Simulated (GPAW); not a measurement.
# Work function of 2H-MoSTe monolayer at several levels, part 2 of 2

Wanted: work functions and dipole of 2H-MoSTe monolayer, with the cost of each level. Where a layer proves gapped, the work function hangs on where the smearing puts the Fermi level, and the band edges take its place.

GPAW 26.7.0; GPAW, PAW setups; layer in a repeated cell with vacuum, relaxation of atoms and in-plane cell (the session's first sound run).

So far, upper work function (eV): step 3 (the slab's potential, PBE, GPAW) 5.37; step 5 (RPBE) 5.28; step 6 (GPAW, PAW setups) 5.77; step 7 (revPBE) 5.28; step 8 (LDA) 5.59.

### Step 9. Real-space grid: mode = "fd"

A real-space grid is a second complete basis, so it checks the plane-wave result.

The input, run.py:

```python
import json
import numpy as np
from ase import Atoms
from gpaw import GPAW

slab = Atoms(
    ['Te', 'Mo', 'S'],
    positions=[
        [0.00000, 1.94141, 8.00000],
        [-0.00000, 0.00000, 9.89988],
        [0.00000, 1.94141, 11.37313]],
    cell=[[3.36262, -0.0, 0.0], [-1.68131, 2.91212, 0.0], [0.0, 0.0, 19.3731]],
    pbc=[True, True, False])

slab.calc = GPAW(mode='fd', h=0.18, xc='PBE', kpts={'size': (9, 9, 1), 'gamma': True},
                 occupations={'name': 'fermi-dirac', 'width': 0.05}, nbands='160%',
                 convergence={'density': 1e-05}, maxiter=200,
                 poissonsolver={'dipolelayer': 'xy'},
                 symmetry={'tolerance': 1e-3}, txt='slab.txt')
result = {}
energy = slab.get_potential_energy()
fermi = slab.calc.get_fermi_level()
v = slab.calc.get_electrostatic_potential().mean((0, 1)) - fermi
n = slab.calc.get_pseudo_density().mean((0, 1))
L = slab.cell[2, 2]
z = np.arange(len(v)) * L / len(v)
low, high = slab.positions[:, 2].min(), slab.positions[:, 2].max()
below, above = np.interp([low - 5.8, high + 5.8], z, v)
slopes = [np.interp(x, z, np.gradient(v, z)) for x in (low - 5.8, high + 5.8)]
eps = np.array([[slab.calc.get_eigenvalues(k, s) for k in range(len(slab.calc.get_ibz_k_points()))]
                for s in range(slab.calc.get_number_of_spins())]) - fermi
top, bottom = eps[eps < 0].max(), eps[eps > 0].min()
dipole = slab.get_dipole_moment()[2]
print(f'energy {energy:.4f} eV, Fermi level {fermi:.4f} eV, dipole {dipole:.5f} e A')
print(f'potential 5.8 A off the faces, from the Fermi level: lower {below:.4f} eV, upper {above:.4f} eV')
print(f'slope of the potential there: lower {slopes[0]:.5f}, upper {slopes[1]:.5f} eV/A')
print(f'nearest levels on the mesh: {top:.4f} and {bottom:.4f} eV')
print('magnetic moment', round(slab.get_magnetic_moment(), 3))
result.update(energy=energy, fermi=fermi, dipole=dipole, below=below, above=above, slopes=slopes, edges=[top, bottom],
              z=z.tolist(), v=v.tolist(), n=n.tolist(), positions=slab.positions.tolist(),
              forces=slab.get_forces(apply_constraint=False).tolist(), moments=slab.get_magnetic_moments().tolist())
json.dump(result, open('result.json', 'w'))
```

Command:

```
$ OMP_NUM_THREADS=1 OPENBLAS_NUM_THREADS=1 python run.py
```

Wall time 56 s (1 thread of Arm Neoverse V1, shared host); peak memory 0.36 GiB.

Numbers from this step:

* dipole along the normal: -0.07902 e·Å
* levels nearest the Fermi level on the mesh: -0.5017, 0.5096 eV from the Fermi level
* upper work function: 5.369 eV
* lower work function: 3.909 eV
* upper ionisation energy: 5.870 eV

Electrostatic potential energy of an electron (without an applied field's), less the Fermi level, planar mean against z:

```csv
z (Å),"electrostatic potential energy of an electron (without an applied field's), less the Fermi level, planar mean (eV)"
0.0,4.64
0.5,3.91
1.0,3.91
1.5,3.91
2.0,3.91
2.5,3.91
3.0,3.91
3.5,3.91
4.0,3.91
4.5,3.90
5.0,3.89
5.5,3.84
6.0,3.64
6.5,2.81
7.0,-0.451
7.5,-11.4
8.0,-24.1
8.5,-12.0
9.0,-4.71
9.5,-12.8
10.0,-19.5
10.5,-8.43
11.0,-9.75
11.5,-15.0
12.0,-0.893
12.5,4.03
13.0,5.09
13.5,5.31
14.0,5.36
14.5,5.37
15.0,5.37
15.5,5.37
16.0,5.37
16.5,5.37
17.0,5.37
17.5,5.37
18.0,5.37
18.5,5.37
19.0,5.37
```

The highest filled level lies 0.502 eV under the Fermi level, so the ionisation energy from the upper face is 5.369 + 0.502 = 5.870 eV, against 5.871 eV in the base run.

### Step 10. Atomic orbitals: mode = "lcao"

Atom-centred orbitals end a few angstrom from the surface, which tests how much the density's tail matters.

Edit run.py of step 9 so:

```diff
@@ -14,4 +14,4 @@
 
-slab.calc = GPAW(mode='fd', h=0.18, xc='PBE', kpts={'size': (9, 9, 1), 'gamma': True},
-                 occupations={'name': 'fermi-dirac', 'width': 0.05}, nbands='160%',
+slab.calc = GPAW(mode='lcao', basis='dzp', h=0.18, xc='PBE', kpts={'size': (9, 9, 1), 'gamma': True},
+                 occupations={'name': 'fermi-dirac', 'width': 0.05}, nbands='120%',
                  convergence={'density': 1e-05}, maxiter=200,
```

Run time: 68 s. Hardware: 1 thread; peak memory 0.27 GiB.

Numbers from this step:

```yaml
dipole_along_the_normal: -0.08376 e·Å
levels_nearest_the_fermi_level_on_the_mesh: -0.4511, 0.4695 eV from the Fermi level
upper_work_function: 5.393 eV
lower_work_function: 3.845 eV
upper_ionisation_energy: 5.844 eV
```

The highest filled level lies 0.451 eV under the Fermi level, so the ionisation energy from the upper face is 5.393 + 0.451 = 5.844 eV, against 5.871 eV in the base run.

### Step 11. All levels side by side

Times are for 1 thread of Arm Neoverse V1, shared host. Results by setting:

```csv
no.,run,upper ionisation energy (eV),time,memory (GiB)
1,pw,5.871,16 s,0.18
2,optPBE vdW,6.128,23 s,0.3
3,RPBE,5.790,15 s,0.18
4,vdW DF2,6.286,24 s,0.3
5,revPBE,5.778,15 s,0.18
6,LDA,6.090,15 s,0.18
7,fd,5.870,56 s,0.36
8,lcao,5.844,68 s,0.27
```

### Step 12. Side by side

Results and costs are gathered.

This step: comparison of work functions, dipole and cost (GPAW 26.7.0).

Ladder, by row:

```csv
step,code,"work function, upper (eV)","work function, lower (eV)",dipole (e Å),wall time (s),peak memory (GiB),threads
pw,GPAW,5.368,3.906,-0.07943,15.52,0.18,1
optPBE-vdW,GPAW,5.62,4.123,-0.08129,23.46,0.3,1
RPBE,GPAW,5.284,3.798,-0.08073,15.48,0.18,1
vdW-DF2,GPAW,5.768,4.227,-0.08369,24.43,0.3,1
revPBE,GPAW,5.276,3.801,-0.08009,15.43,0.18,1
LDA,GPAW,5.594,4.181,-0.07676,14.67,0.18,1
fd,GPAW,5.369,3.909,-0.07902,56.17,0.36,1
lcao,GPAW,5.393,3.845,-0.08376,68.35,0.27,1
```

### Step 13. A changed run

One more run, with changed settings.

This step: GPAW, PAW setups; slab in vacuum (GPAW 26.7.0).

Edit run.py of step 10 so:

```diff
@@ -3,3 +3,4 @@
 from ase import Atoms
-from gpaw import GPAW
+from gpaw import GPAW, PW
+from gpaw.external import ConstantElectricField
 
@@ -12,8 +13,8 @@
     cell=[[3.36262, -0.0, 0.0], [-1.68131, 2.91212, 0.0], [0.0, 0.0, 19.3731]],
-    pbc=[True, True, False])
+    pbc=[True, True, True])
 
-slab.calc = GPAW(mode='lcao', basis='dzp', h=0.18, xc='PBE', kpts={'size': (9, 9, 1), 'gamma': True},
-                 occupations={'name': 'fermi-dirac', 'width': 0.05}, nbands='120%',
-                 convergence={'density': 1e-05}, maxiter=200,
-                 poissonsolver={'dipolelayer': 'xy'},
+slab.calc = GPAW(mode=PW(400), xc='PBE', kpts={'size': (9, 9, 1), 'gamma': True},
+                 occupations={'name': 'fermi-dirac', 'width': 0.05}, nbands='160%',
+                 convergence={'density': 1e-05}, maxiter=75,
+                 external=ConstantElectricField(0.1, [0, 0, 1]),
                  symmetry={'tolerance': 1e-3}, txt='slab.txt')
```

Elapsed: 43 s, on 1 thread; peak memory 0.25 GiB.

The run finished. A setting was moved off its sound value on purpose, so it serves as a test and not as the result.

The fault put into the input: a field without a dipole layer in a repeating cell (field = 0.1, dipole = false and pbc_z = true).

The two runs compared:

```csv
quantity,this run,sound run,difference
dipole along the normal (e·Å),-0.068432,-0.079428,0.0110
```

One result that differs is the dipole along the normal, -0.0684 e·Å against -0.0794 e·Å.

### Step 14. Summary of results

| Item | Value |
| --- | --- |
| work function, upper and lower face (Fermi level placed in the gap by the smearing) | 5.368 and 3.906 eV |
| ionisation energy from the upper face (highest filled level on the mesh) | 5.87 eV |
| electron affinity from the upper face (lowest empty Kohn-Sham level on the mesh) | 4.86 eV |
| dipole along the normal | -0.0794 e Å |

**Reading.** With plane waves and PBE the ionisation energy from the upper face is 5.87 eV and the Kohn-Sham electron affinity 4.86 eV. The two faces differ by 1.5 eV, the step that the slab's dipole makes (e p/(ε0 A) gives 1.5 eV), so the dipole layer is needed. The levels nearest the Fermi level on the mesh lie 1.01 eV apart, so the slab is gapped there: the smearing puts the Fermi level inside the gap, and from either face the ionisation energy is the work function plus 0.50 eV. Both are Kohn-Sham levels on the mesh, and semilocal gaps are too small, so the affinity tends to come out too large and the ionisation energy too small. Work functions of a gapped slab move with the place of the Fermi level in the gap; over the runs without a planted fault the highest filled level on the mesh lies 5.78 (revPBE) to 6.29 eV (vdW-DF2) under the upper vacuum level. With elements this heavy, spin-orbit coupling can move band edges by tenths of an eV. The relaxation of atoms and cell ran in a fully periodic cell without the dipole layer, so the atoms of this polar layer felt a small spurious field. The layer's cell and atoms come from the relaxation; spin-orbit coupling and temperature are left out.

[Logs are printed without paths, hosts, clocks, repeated set-up lines and the standing remarks that a program may print on its own settings, such as how far it seeks lower states.]

[Hosts, paths, dates, database ids (printed as entryN), source tags and the programs' standing remarks are cut or masked in the printed files.]
